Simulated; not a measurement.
# In2Se2 bilayer, AB: dipole of the cell against applied field, fitted and tested on a withheld row

System: In2Se2 bilayer, AB, 4 Se and 4 In in the cell. Cell as run: a = 4.031, b = 4.031, c = 31.709 Å, angles 90.0, 90.0, 120.0°, 8 atoms. From the study “In2Se2 bilayer (AB) in a perpendicular field”.

Method: plane-wave DFT, PBE-D3(BJ), built-in PAW; response to a field along the normal, atoms held. The program's warnings: xc potential rough in thin density. Semilocal functionals give gaps that are too small, and excitons are not included. Spin-orbit coupling is left out, which matters for the bands of elements this heavy.

The table, with one value held back:

| applied field (V/Å) | dipole of the cell (e·Å) |
| --- | --- |
| -0.4 | -0.4557 |
| -0.3 | -0.3415 |
| -0.2 | -0.2274 |
| -0.1 | -0.1135 |
| -0.05 | -0.0566 |
| 0 | ? |
| 0.05 | 0.0573 |
| 0.1 | 0.1143 |
| 0.2 | 0.2282 |
| 0.3 | 0.3423 |
| 0.4 | 0.4564 |

**Question.** Choose a law, fit it, and give the withheld dipole of the cell (applied field = 0 V/Å).

**Law.** In a weak field the induced dipole is proportional to the field, so the points should lie on a straight line whose intercept is the permanent dipole. In symbols, p = c0 + c1 F, with dipole of the cell in e·Å.

**Fit.** Least squares on 10 rows: the means are 5.5511e-18 for F and 3.8000e-4 for the value; the sums about the means are Sxx = 0.605 and Sxy = 0.689575. So c1 = Sxy/Sxx = 1.13979 and c0 = 3.8000e-4 − c1 × 5.5511e-18 = 3.8000e-4.

| applied field (V/Å) | computed | fit | computed − fit |
| --- | --- | --- | --- |
| -0.4 | -0.4557 | -0.45554 | -0.00016 |
| -0.3 | -0.3415 | -0.34156 | 0.00006 |
| -0.2 | -0.2274 | -0.22758 | 0.00018 |
| -0.1 | -0.1135 | -0.11360 | 0.00010 |
| -0.05 | -0.0566 | -0.05661 | 0.00001 |
| 0.05 | 0.0573 | 0.05737 | -0.00007 |
| 0.1 | 0.1143 | 0.11436 | -0.00006 |
| 0.2 | 0.2282 | 0.22834 | -0.00014 |
| 0.3 | 0.3423 | 0.34232 | -0.00002 |
| 0.4 | 0.4564 | 0.45630 | 0.00010 |

The slope, 1.14 e Å²/V, is the response of the cell; times 14.40 eV Å it is a polarisability volume α of 16.4 Å³. Over the cell's area of 14.07 Å², 4πα/A = 14.7 Å, which in a slab model is d (1 − 1/ε).

**Prediction.** At applied field = 0 V/Å the law predicts 0.00038 e·Å. The computed value is 0.0004 e·Å, within one unit of its last digit of the prediction. The row lies between fitted rows, so this is an interpolation. The miss is of the size of the rounding of the printed values.

Wall times in the study that this comes from, which may hold more runs than are used here (PBE-D3(BJ), InSe, 8 atoms, k-mesh 12×12×1, cutoff 420 eV), all on 4 threads of Intel Xeon at 2.50GHz (Skylake/Cascade Lake), shared host:

| run | runs | wall time |
| --- | --- | --- |
| SCF, bands and DOS | 1 | 60 s |
| SCF and bands | 10 | 61 to 69 s each |

[Hosts, paths, dates, database ids (printed as entryN), source tags and the programs' standing remarks are cut or masked in the printed files.]

[Maps of the electrostatic potential energy from the program leave out the sawtooth potential of an applied field or a dipole correction, so their vacuum need not be flat; planar profiles and work functions include it.]
